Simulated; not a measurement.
# Gaps and decay in MgBr2/SnS2 stacks, part 2 of 5

How do the layer thicknesses change the gap of MgBr2/SnS2? The crystals are MgBr2 1T layers and SnS2 1T layers, on a common net of side 3.755 Å (-2.0 % and +2.0 % against typed lattice constants near PBE's). Layer spacings come from each crystal relaxed along the normal on that net, and the joins take the mean spacing. The stacks are then relaxed. The first steps treat the bulk crystals alone.

PBE+D3(BJ) DFT, plane waves, PAW files (the session's first sound run).

So far, gap on path (eV): step 3 (the bulk crystal and its band edges, strain -0.0196 …) 4.55.

## 4. Relaxing along the normal, strain 0.0204, crystal SnS2 1T layers

This step: PBE+D3(BJ) DFT, plane waves, PAW files.

System of this step: SnS2. The structure is trigonal, space group P-3m1 (No. 164). The conventional cell has a = 3.755 Å, b = 3.755 Å, c = 5.900 Å, α = 90.00°, β = 90.00°, γ = 120.00°. Nearest to S lie 3 Sn at 2.62 Å. Sn has 6 S at 2.62 Å nearest. Farther neighbours and most contacts between anions are not listed.

The crystal is held to the common net and relaxed along the normal.

input.yaml

```yaml
crystal:
  lattice:
    - [3.755, 0.0, 0.0]
    - [-1.8775, 3.2519253912, 0.0]
    - [0.0, 0.0, 5.9]
  atoms:
    - { symbol: S, position: [0.3333333333, 0.6666666667, 0.0] }
    - { symbol: Sn, position: [0.0, 0.0, 0.2508474576] }
    - { symbol: S, position: [0.6666666667, 0.3333333333, 0.5016949153] }
kpoints:
  mp_grid: { grid: [8, 8, 4] }
scf:
  occupations: { method: fixed }
  max_iter: 120
hamiltonian:
  xc: pbe
  dispersion: d3bj
output: {}
relax:
  f_tol: 0.01
  max_steps: 40
  cell: { fix: [a, b, angles] }
```

Run with:

```sh
dft run input.yaml --threads 4 --pin off --max-ram 10240MiB --backend cpu --events-out ev --progress --plain --runs-dir out
```

Numbers of over 12 decimals in the logs are rounded to 6 here.

The log of the run:

```text
[...]
Crystal: 3 atoms, lattice volume = 72.045 Å³
Basis set: ecut = 420 eV, 1411 PW (Γ), exchange–correlation on 54×54×80 points (8 copies of the dense FFT grid, shifted against one another)
Bands: 17, of which v1, the nominal top of the filled ones, is band 13 counted from 1 (12 counted from 0)
Symmetry: 12 space group operations
[...]
k-points: 35 of 256
[...]
SCF iter   1: F=—  HF=-7830.353128 eV  |F-HF|=—  |Δ(HF+E_count)|=         —  Δρ=1.14e-3  dr2=4.65e-4  ethr=1.77e-3  ⟨swp⟩=5.0  Hψ=2796  notcnv=0  defer=66
[...]
SCF iter   6: F=-7830.352918 eV  HF=-7830.352918 eV  |F-HF|=2.04e-8  |Δ(HF+E_count)|=   1.44e-7  Δρ=6.42e-6  dr2=2.38e-8  ethr=2.06e-10  ⟨swp⟩=3.0  Hψ=2446  notcnv=0
SCF 1 converged in 6 iterations: F = -7830.352918 eV  dr2 = 2.38e-8
[...]
relax step   1: F+E_penalty+E_count = -7830.35291756 eV  Δ(F+E_penalty+E_count) = +0.000e0 eV  max|allowed force component| = 2.607e-1 eV/Å  Δτ_max = 0.0000 Å  P = -3.526 GPa  Ω = 72.045 Å³  fix = [a, b, alpha, beta, gamma]  reactions: a -4.082, b -4.082 GPa  (6 SCF iters, dr2 threshold 1.00e-7 eV, accepted)
Crystal: 3 atoms, lattice volume = 70.690 Å³
Basis set: ecut = 420 eV, 1399 PW (Γ), exchange–correlation on 54×54×80 points (8 copies of the dense FFT grid, shifted against one another)
[...]
SCF iter   6: F=-7830.350281 eV  HF=-7830.350281 eV  |F-HF|=2.27e-8  |Δ(HF+E_count)|=   4.68e-7  Δρ=4.02e-6  dr2=8.66e-9  ethr=1.15e-9  ⟨swp⟩=4.7  Hψ=1952  notcnv=0
SCF 2 converged in 6 iterations: F = -7830.350281 eV  dr2 = 8.66e-9
relax step   2: F+E_penalty+E_count = -7830.35028120 eV  Δ(F+E_penalty+E_count) = +2.636e-3 eV  max|allowed force component| = 3.997e-1 eV/Å  Δτ_max = 0.0411 Å  P = -0.811 GPa  Ω = 70.690 Å³  energy of the carried Pulay correction = +3.061e-4 eV  fix = [a, b, alpha, beta, gamma]  (6 SCF iters, dr2 threshold 3.00e-7 eV, rejected (line search))
Crystal: 3 atoms, lattice volume = 71.386 Å³
[...]
SCF iter   8: F=-7830.363077 eV  HF=-7830.363077 eV  |F-HF|=2.09e-11  |Δ(HF+E_count)|=  1.01e-10  Δρ=1.37e-7  dr2=1.45e-11  ethr=1.00e-12  ⟨swp⟩=6.8  Hψ=2875  notcnv=0
SCF 3 converged in 8 iterations: F = -7830.363077 eV  dr2 = 1.45e-11
relax step   3: F+E_penalty+E_count = -7830.36307695 eV  Δ(F+E_penalty+E_count) = -1.016e-2 eV  max|allowed force component| = 2.611e-2 eV/Å  Δτ_max = 0.0117 Å  P = -2.567 GPa  Ω = 71.386 Å³  energy of the carried Pulay correction = +1.481e-4 eV  fix = [a, b, alpha, beta, gamma]  reactions: a -3.435, b -3.435 GPa  (8 SCF iters, accepted)
[...]
relax step   4: F+E_penalty+E_count = -7830.36763801 eV  Δ(F+E_penalty+E_count) = -4.561e-3 eV  max|allowed force component| = 2.791e-2 eV/Å  Δτ_max = 0.0218 Å  P = -2.108 GPa  Ω = 69.943 Å³  energy of the carried Pulay correction = +4.774e-4 eV  fix = [a, b, alpha, beta, gamma]  reactions: a -3.122, b -3.122 GPa  (5 SCF iters, dr2 threshold 3.00e-7 eV, accepted)
[...]
relax step   5: F+E_penalty+E_count = -7830.36839411 eV  Δ(F+E_penalty+E_count) = -7.561e-4 eV  max|allowed force component| = 1.033e-2 eV/Å  Δτ_max = 0.0167 Å  P = -1.994 GPa  Ω = 69.161 Å³  energy of the carried Pulay correction = +6.587e-4 eV  fix = [a, b, alpha, beta, gamma]  reactions: a -3.043, b -3.043 GPa  (5 SCF iters, dr2 threshold 4.87e-8 eV, accepted)
[...]
relax step   6: F+E_penalty+E_count = -7830.36839227 eV  Δ(F+E_penalty+E_count) = +1.843e-6 eV  max|allowed force component| = 1.496e-3 eV/Å  Δτ_max = 0.0013 Å  P = -2.056 GPa  Ω = 69.279 Å³  energy of the carried Pulay correction = +6.312e-4 eV  fix = [a, b, alpha, beta, gamma]  reactions: a -3.087, b -3.087 GPa  (4 SCF iters, dr2 threshold 2.76e-8 eV, accepted)
[...]
SCF iter   5: F=-7830.367819 eV  HF=-7830.367819 eV  |F-HF|=2.18e-11  |Δ(HF+E_count)|=  1.25e-10  Δρ=1.08e-7  dr2=6.97e-12  ethr=1.00e-12  ⟨swp⟩=6.3  Hψ=2828  notcnv=0
SCF 7 converged in 5 iterations: F = -7830.367819 eV  dr2 = 6.97e-12
relax step   7: F+E_penalty+E_count = -7830.36781892 eV  Δ(F+E_penalty+E_count) = +5.733e-4 eV  max|allowed force component| = 1.755e-3 eV/Å  Δτ_max = 0.0000 Å  P = -2.057 GPa  Ω = 69.279 Å³  fix = [a, b, alpha, beta, gamma]  reactions: a -3.085, b -3.085 GPa  stress off target by 4.23e-4 GPa on what of the cell is left free  SCF on the basis re-selected at this cell (its energy is not comparable with the rows above)  (5 SCF iters)
basis re-selected at this cell: Δ(F+E_penalty+E_count) = +5.733e-4 eV, ΔP = -0.000 GPa vs the last step (what re-selecting the basis moved, of the pressure what is left beyond the Pulay correction that the steps carried, after the strain that the cell walked since its last selection, with what the two solves' SCF thresholds leave and, on support functions, any second-order correction that the steps lacked; it is no m [...]
SCF converged after 5 iterations
Free energy (F): -7830.367819 eV
[...]
Internal energy: -7830.367819 eV  (E = F + TS)
E sigma→0 (E₀):  -7830.367819 eV
Fermi energy:    6.637071 eV
[...]
--- Forces (eV/Å), atoms counted from 1 ---
  atom   1  S      0.00000000    -0.00000000    -0.00175508
  atom   2  Sn     0.00000000     0.00000000     0.00000000
  atom   3  S      0.00000000     0.00000000     0.00175508
  max |Σ_I F_I| component: 3.70e-17 eV/Å
--- Stress (GPa, compression-positive) ---
       -3.084713       0.000000      -0.000000
        0.000000      -3.084713      -0.000000
        0.000000      -0.000000      -0.000423
  P = ⅓ Tr σ = -2.0566 GPa (-20.566 kbar)
--- Relaxed structure (6 steps of the walk, 5 accepted, 1 SCFs on fresh bases) ---
[...]
cell:  # Å, volume = 69.2790 Å³
    - [3.755000, 0, 0]
    - [-1.877500, 3.251925, 0]
    - [0, 0, 5.673502]
  atoms:
    - { symbol: S, position: [0.333333, 0.666667, -0.00431956] }
    - { symbol: Sn, position: [0, 0, 0.250847] }
    - { symbol: S, position: [0.666667, 0.333333, 0.506014] }
```

It took 3.1 s on 4 threads of Intel Xeon Platinum 8488C (Sapphire Rapids), shared host; peak memory 0.45 GiB.

Step by step:

| step | energy less that of the first step (eV) | largest force component (eV/Å) | pressure (GPa) | volume (Å³) |
| --- | --- | --- | --- | --- |
| 1 | 0.0000 | 0.2607 | -3.53 | 72.04 |
| 2 | 0.0026 | 0.3997 | -0.81 | 70.69 |
| 3 | -0.0102 | 0.0261 | -2.57 | 71.39 |
| 4 | -0.0147 | 0.0279 | -2.11 | 69.94 |
| 5 | -0.0155 | 0.0103 | -1.99 | 69.16 |
| 6 | -0.0155 | 0.0015 | -2.06 | 69.28 |
| 7* | -0.0149 | 0.0018 | -2.06 | 69.28 |

Relaxation steps marked * repeat the geometry before them on a plane-wave basis chosen anew for their cell, so energy and pressure can jump there. Relaxation step 2 was tried and not accepted.

The run keeps the 12 symmetry operations that it works with, so distortions that break them were not tested.

| conventional cell, symmetrised | before | after | change |
| --- | --- | --- | --- |
| a (Å) | 3.755 | 3.755 | -0.0 % |
| b (Å) | 3.755 | 3.755 | -0.0 % |
| c (Å) | 5.900 | 5.674 | -3.8 % |
| volume (Å³/atom) | 24.01 | 23.09 | -3.8 % |

The atoms that moved most (Å, as changes of fractional coordinates times the final cell):

| atom | dx | dy | dz | length |
| --- | --- | --- | --- | --- |
| S3 | 0.000 | 0.000 | 0.025 | 0.025 |
| S1 | 0.000 | 0.000 | -0.025 | 0.025 |

Final coordinates:

```xyz
3
Lattice="3.7550 0.0000 0.0000 -1.8775 3.2519 0.0000 0.0000 0.0000 5.6735" Properties=species:S:1:pos:R:3 pbc="T T T"
S     0.0000    2.1680   -0.0245
Sn    0.0000    0.0000    1.4232
S     1.8775    1.0840    2.8709
```

This step gave:

| Property | Result |
| --- | --- |
| free energy | -7830.3678 eV |
| Fermi energy | 6.637 eV |
| pressure | -2.057 GPa |

The relaxation ends with a largest force component of 0.0018 eV/Å.

## 5. The bulk crystal and its band edges, strain 0.0204, crystal SnS2 1T layers

This step: PBE DFT, plane waves, PAW files.

The band edges of the next crystal.

input.yaml

```yaml
crystal:
  lattice:
    - [3.755, 0.0, 0.0]
    - [-1.8775, 3.2519253912, 0.0]
    - [0.0, 0.0, 5.6735024973]
  atoms:
    - { symbol: S, position: [0.3333333333, 0.6666666667, -0.0043195584] }
    - { symbol: Sn, position: [0.0, 0.0, 0.2508474576] }
    - { symbol: S, position: [0.6666666667, 0.3333333333, 0.5060144737] }
kpoints:
  mp_grid: { grid: [8, 8, 4] }
  band_path: { path: [VBM, CBM], npoints: 24 }
scf:
  occupations: { method: fixed }
  max_iter: 120
hamiltonian:
  xc: pbe
output:
  eigenvalues: true
checkpoint:
  write: SnS2.run
  compress: false
  write_wavefunctions: false
```

The log of the run:

```text
[...]
Crystal: 3 atoms, lattice volume = 69.279 Å³
Basis set: ecut = 420 eV, 1375 PW (Γ)
Bands: 17, of which v1, the nominal top of the filled ones, is band 13 counted from 1 (12 counted from 0)
Symmetry: 12 space group operations
[...]
k-points: 35 of 256
[...]
SCF iter   1: F=—  HF=-7829.406299 eV  |F-HF|=—  |Δ(HF+E_count)|=         —  Δρ=1.18e-3  dr2=5.31e-4  ethr=1.77e-3  ⟨swp⟩=5.0  Hψ=2796  notcnv=0  defer=66
[...]
SCF iter   6: F=-7829.405978 eV  HF=-7829.405978 eV  |F-HF|=3.90e-9  |Δ(HF+E_count)|=   7.28e-8  Δρ=3.61e-6  dr2=1.12e-8  ethr=3.85e-10  ⟨swp⟩=4.9  Hψ=2488  notcnv=0
SCF 1 converged in 6 iterations: F = -7829.405978 eV  dr2 = 1.12e-8
[...]
SCF converged after 6 iterations
Free energy (F): -7829.405978 eV
[...]
Internal energy: -7829.405978 eV  (E = F + TS)
E sigma→0 (E₀):  -7829.405978 eV
Fermi energy:    6.637107 eV
[...]
--- Band table (eV; the first three rows and the last of 35) ---
  k-point 0: bands = [... 9 lower, 5.5270, 5.7305, 5.7305, 6.6371, 7.7312, 9.6371, 11.4808, 11.4808]
  k-point 1: bands = [... 9 lower, 5.4508, 5.5159, 5.8439, 5.8439, 8.5250, 9.6854, 11.2938, 11.2938]
  k-point 2: bands = [... 9 lower, 5.4054, 5.4054, 5.9278, 5.9278, 8.9927, 9.7183, 11.1217, 11.1217]
  k-point 34: bands = [... 9 lower, 2.4762, 3.2032, 6.1003, 6.1914, 9.1033, 11.7757, 11.8857, 12.9331]
```

Wall time 1.8 s (4 threads); peak memory 0.4 GiB.

This step gave:

| Quantity | Value |
| --- | --- |
| free energy | -7829.4060 eV |
| gap on the k-mesh | 1.045 eV |
| gap on path | 0.9580 eV, by band count; negative where bands overlap |
| edge places on path | 0, 0.9066 1/A along the path |

The electronic bands at the labelled points (eV, zero at the Fermi level (highest filled level under fixed occupations); v1 is the highest filled band, c1 the lowest empty one):

| point | v4 | v3 | v2 | v1 | c1 | c2 | c3 | c4 |
| --- | --- | --- | --- | --- | --- | --- | --- | --- |
| VBM | -1.11 | -0.91 | -0.91 | 0.00 | 1.09 | 3.00 | 4.84 | 4.84 |
| halfway | -2.21 | -2.09 | -0.67 | -0.54 | 1.85 | 4.21 | 5.68 | 5.71 |
| CBM | -2.76 | -2.27 | -1.01 | -0.94 | 0.96 | 4.29 | 6.24 | 6.34 |

The electronic bands as a text plot (rows in eV, shown from -7.1 to 4.8 only; labels by their first letter):

```
    4.6 |++++++++++++++++++++              ++++++++++++++
    4.1 |                    ++++++++++++++              ++++++++
    3.6 |           +++++++++
    3.1 |+++++++++++
    2.6 |
    2.1 |               ++++++++++++
    1.6 |      +++++++++            +++++++++++
    1.1 |++++++                                ++++++++++++++++++
    0.6 |
    0.1 |*************
   -0.4 |             *******************
   -0.9 |********************************************************
   -1.4 | *******************
   -1.9 |        *****     ***********
   -2.4 |             *******       *****************************
   -2.9 |                    *******           ***       ********
   -3.4 |                           **************
   -3.9 |                                         *******
   -4.4 |                                                ********
   -4.9 |
   -5.4 |
   -5.9 |**********************************
   -6.4 |                                  *********
   -6.9 |                                           *************
         V                                                      C
```

The searched edges give 0.958 eV, under the 1.05 eV of the mesh, which misses an edge.

## 6. Relaxation, stack MgBr2 3 / SnS2 6, atomic layers of each crystal 3×6

This step: PBE+D3(BJ) DFT, plane waves, PAW files.

System of this step: MgBr2 (3) / SnS2 (6). The cell holds 9 atoms: 2 Br, 1 Mg, 4 S and 2 Sn. Cell: a = 3.755 Å, b = 3.755 Å, c = 17.688 Å, α = 90.0°, β = 90.0°, γ = 120.0°. Regions: 0: MgBr2, 3 atoms (2 Br and 1 Mg); 1: SnS2, 6 atoms (4 S and 2 Sn). The structure's axis is c.

The stack is relaxed at a fixed cell, since the spacings at the joins were only estimated. The total length stays as laid.

input.yaml

```yaml
crystal:
  lattice:
    - [3.755, 0.0, 0.0]
    - [-1.8775, 3.2519253912, 0.0]
    - [0.0, 0.0, 17.6876462101]
  atoms:
    - { symbol: Br, position: [0.3333333333, 0.6666666667, 0.0] }
    - { symbol: Mg, position: [0.0, 0.0, 0.0867578602] }
    - { symbol: Br, position: [0.6666666667, 0.3333333333, 0.1735157203] }
    - { symbol: S, position: [0.3333333333, 0.6666666667, 0.3445299289] }
    - { symbol: Sn, position: [0.0, 0.0, 0.4263774899] }
    - { symbol: S, position: [0.6666666667, 0.3333333333, 0.5082250509] }
    - { symbol: S, position: [0.3333333333, 0.6666666667, 0.6652906694] }
    - { symbol: Sn, position: [0.0, 0.0, 0.7471382305] }
    - { symbol: S, position: [0.6666666667, 0.3333333333, 0.8289857915] }
kpoints:
  mp_grid: { grid: [8, 8, 2] }
scf:
  occupations: { method: fixed }
  max_iter: 120
hamiltonian:
  xc: pbe
  dispersion: d3bj
output:
  eigenvalues: false
  forces: true
relax:
  f_tol: 0.02
  max_steps: 40
```

The log of the run:

```text
settings of this run that can trade accuracy for cost: output.eigenvalues: false. Do not mix this run's numbers with those of runs without the same settings; the input reference describes each key
[...]
Crystal: 9 atoms, lattice volume = 215.983 Å³
Basis set: ecut = 420 eV, 4235 PW (Γ), exchange–correlation on 54×54×240 points (8 copies of the dense FFT grid, shifted against one another)
Bands: 47, of which v1, the nominal top of the filled ones, is band 38 counted from 1 (37 counted from 0)
Symmetry: 12 space group operations
[...]
k-points: 20 of 128
[...]
SCF iter   1: F=—  HF=-23156.131186 eV  |F-HF|=—  |Δ(HF+E_count)|=         —  Δρ=1.18e-3  dr2=1.46e-2  ethr=1.77e-3  ⟨swp⟩=5.0  Hψ=3258  notcnv=0  defer=140
[...]
SCF iter   6: F=-23156.127104 eV  HF=-23156.127104 eV  |F-HF|=5.60e-7  |Δ(HF+E_count)|=   3.00e-6  Δρ=2.12e-5  dr2=1.23e-6  ethr=1.32e-8  ⟨swp⟩=4.9  Hψ=3354  notcnv=0
SCF 1 converged in 6 iterations: F = -23156.127104 eV  dr2 = 1.23e-6
[...]
relax step   1: F+E_penalty+E_count = -23156.12710419 eV  Δ(F+E_penalty+E_count) = +0.000e0 eV  max|allowed force component| = 3.820e-2 eV/Å  Δτ_max = 0.0000 Å  (6 SCF iters, dr2 threshold 1.00e-5 eV, accepted)
[...]
SCF iter   8: F=-23156.118234 eV  HF=-23156.118234 eV  |F-HF|=9.23e-9  |Δ(HF+E_count)|=   3.24e-8  Δρ=2.72e-6  dr2=3.16e-8  ethr=1.32e-10  ⟨swp⟩=5.7  Hψ=3443  notcnv=0
SCF 2 converged in 8 iterations: F = -23156.118234 eV  dr2 = 3.16e-8
relax step   2: F+E_penalty+E_count = -23156.11823425 eV  Δ(F+E_penalty+E_count) = +8.870e-3 eV  max|allowed force component| = 7.978e-2 eV/Å  Δτ_max = 0.1178 Å  (8 SCF iters, rejected (line search))
SCF iter   1: F=—  HF=-23156.146184 eV  |F-HF|=—  |Δ(HF+E_count)|=         —  Δρ=6.88e-3  dr2=9.78e-2  ethr=1.35e-3  ⟨swp⟩=3.8  Hψ=2293  notcnv=0  defer=60
[...]
SCF iter   8: F=-23156.128246 eV  HF=-23156.128246 eV  |F-HF|=1.20e-8  |Δ(HF+E_count)|=   2.32e-7  Δρ=1.64e-6  dr2=9.09e-9  ethr=1.32e-10  ⟨swp⟩=5.0  Hψ=3116  notcnv=0
SCF 3 converged in 8 iterations: F = -23156.128246 eV  dr2 = 9.09e-9
relax step   3: F+E_penalty+E_count = -23156.12824624 eV  Δ(F+E_penalty+E_count) = -1.142e-3 eV  max|allowed force component| = 1.526e-2 eV/Å  Δτ_max = 0.0303 Å  (8 SCF iters, accepted)
SCF converged after 8 iterations
Free energy (F): -23156.128246 eV
[...]
Internal energy: -23156.128246 eV  (E = F + TS)
E sigma→0 (E₀):  -23156.128246 eV
Fermi energy:    5.393281 eV
[...]
--- Forces (eV/Å), atoms counted from 1 ---
  atom   1  Br     0.00000000    -0.00000000    -0.00254678
  atom   2  Mg    -0.00000000     0.00000000     0.00000000
  atom   3  Br     0.00000000     0.00000000     0.00254678
  atom   4  S      0.00000000    -0.00000000    -0.01327291
  atom   5  Sn     0.00000000     0.00000000    -0.00006372
  atom   6  S      0.00000000     0.00000000     0.01526475
  atom   7  S      0.00000000    -0.00000000    -0.01526475
  atom   8  Sn    -0.00000000    -0.00000000     0.00006372
  atom   9  S      0.00000000     0.00000000     0.01327291
  max |Σ_I F_I| component: 3.73e-17 eV/Å
--- Relaxed structure (3 steps of the walk, 2 accepted, 0 SCFs on fresh bases) ---
  F+E_penalty+E_count = -23156.12824624 eV   max|allowed force component| = 1.526e-2 eV/Å
  atoms:
    - { symbol: Br, position: [0.333333, 0.666667, 0.000241234] }
    - { symbol: Mg, position: [0, 0, 0.086758] }
    - { symbol: Br, position: [0.666667, 0.333333, 0.173274] }
    - { symbol: S, position: [0.333333, 0.666667, 0.346243] }
    - { symbol: Sn, position: [0, 0, 0.427955] }
    - { symbol: S, position: [0.666667, 0.333333, 0.509668] }
    - { symbol: S, position: [0.333333, 0.666667, 0.663848] }
    - { symbol: Sn, position: [0, 0, 0.745560] }
    - { symbol: S, position: [0.666667, 0.333333, 0.827273] }
[...]
```

Run time: 5.7 s. Hardware: 4 threads; peak memory 0.71 GiB; 21 s of CPU time.

Step by step:

| step | energy less that of the first step (eV) | largest force component (eV/Å) |
| --- | --- | --- |
| 1 | 0.0000 | 0.0382 |
| 2 | 0.0089 | 0.0798 |
| 3 | -0.0011 | 0.0153 |

Relaxation step 2 was tried and not accepted.

Forces are held to the 12 operations that the run works with; a distortion that breaks them can't arise in this run.

The atoms that moved most (Å):

| atom | dx | dy | dz | length |
| --- | --- | --- | --- | --- |
| S9 | 0.000 | 0.000 | -0.030 | 0.030 |
| S4 | 0.000 | 0.000 | 0.030 | 0.030 |
| Sn8 | 0.000 | 0.000 | -0.028 | 0.028 |
| Sn5 | 0.000 | 0.000 | 0.028 | 0.028 |
| S6 | 0.000 | 0.000 | 0.026 | 0.026 |
| S7 | 0.000 | 0.000 | -0.026 | 0.026 |

This step gave:

```
free energy  : -23156.1282 eV
Fermi energy : 5.393 eV
```

The largest force component on a free atom ends at 0.015 eV/Å.

(Continued in part 3 of 5.)

[Logs are printed without paths, hosts, clocks, repeated set-up lines and the standing remarks that a program may print on its own settings, such as how far it seeks lower states.]

[Hosts, paths, dates, database ids (printed as entryN), source tags and the programs' standing remarks are cut or masked in the printed files.]
